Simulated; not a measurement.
Records of electronic-structure calculations.

**Simulated STM of Rh(100)-c(2x2)-N, hollow site**

The cell holds 9 atoms: 8 Rh and 1 N. Its edges and angles: a = 3.800 Å, b = 3.800 Å, c = 23.753 Å, α = 90.0°, β = 90.0°, γ = 90.0°. Vacuum lies along c.

- method: plane-wave DFT, PBE, built-in PAW; Tersoff-Hamann images (and 1 further level or step)
- program: unnamed code
- settings of one run: cutoff 420 eV, 16×16×1 k-mesh, Fermi-Dirac occupations, smearing width 0.05 eV, surface Rh(100)-c(2x2)-N, hollow site, biases (-0.1, -0.5, -1, 0.1, 0.5, 1) V, heights (3.5) Å, PAW set soft 2
- cost: 4 runs, 93 s in all on 4 threads of Intel Xeon Platinum 8488C (Sapphire Rapids), shared host (the runs of this entry)
- notes: This run has no spin polarisation although its electron count is odd. The program’s warnings: published levels not confirmed and xc potential rough in thin density. Windows of 0.1 eV or less hold few states of the mesh, so their images are sensitive to sampling. The in-plane cell was held at the value typed in, not relaxed. Spin-orbit coupling is left out, which matters for the bands of elements this heavy.
- work function: 5.44 eV
- filled states, sample bias -0.1 V, setpoint the mean density at 3.5 Å: corrugation 0.43 Å, highest over N
- filled states, sample bias -0.5 V, setpoint the mean density at 3.5 Å: corrugation 0.26 Å, highest over N
- filled states, sample bias -1 V, setpoint the mean density at 3.5 Å: corrugation 0.14 Å, highest over N
- empty states, sample bias +0.1 V, setpoint the mean density at 3.5 Å: corrugation 0.58 Å, highest over N
- empty states, sample bias +0.5 V, setpoint the mean density at 3.5 Å: corrugation 0.44 Å, highest over N
- empty states, sample bias +1 V, setpoint the mean density at 3.5 Å: corrugation 0.19 Å, highest over N

The bright spots lie over N in the filled states and over N in the empty states, with corrugations from 0.14 to 0.58 Å. Between 3 and 5 Å the density falls as exp(−2κz) with κ from 1.33 to 1.53 Å⁻¹, so the current drops by a factor of 14 to 21 per ångström.

[Hosts, paths, dates, database ids (printed as entryN), source tags and the programs' standing remarks are cut or masked in the printed files.]
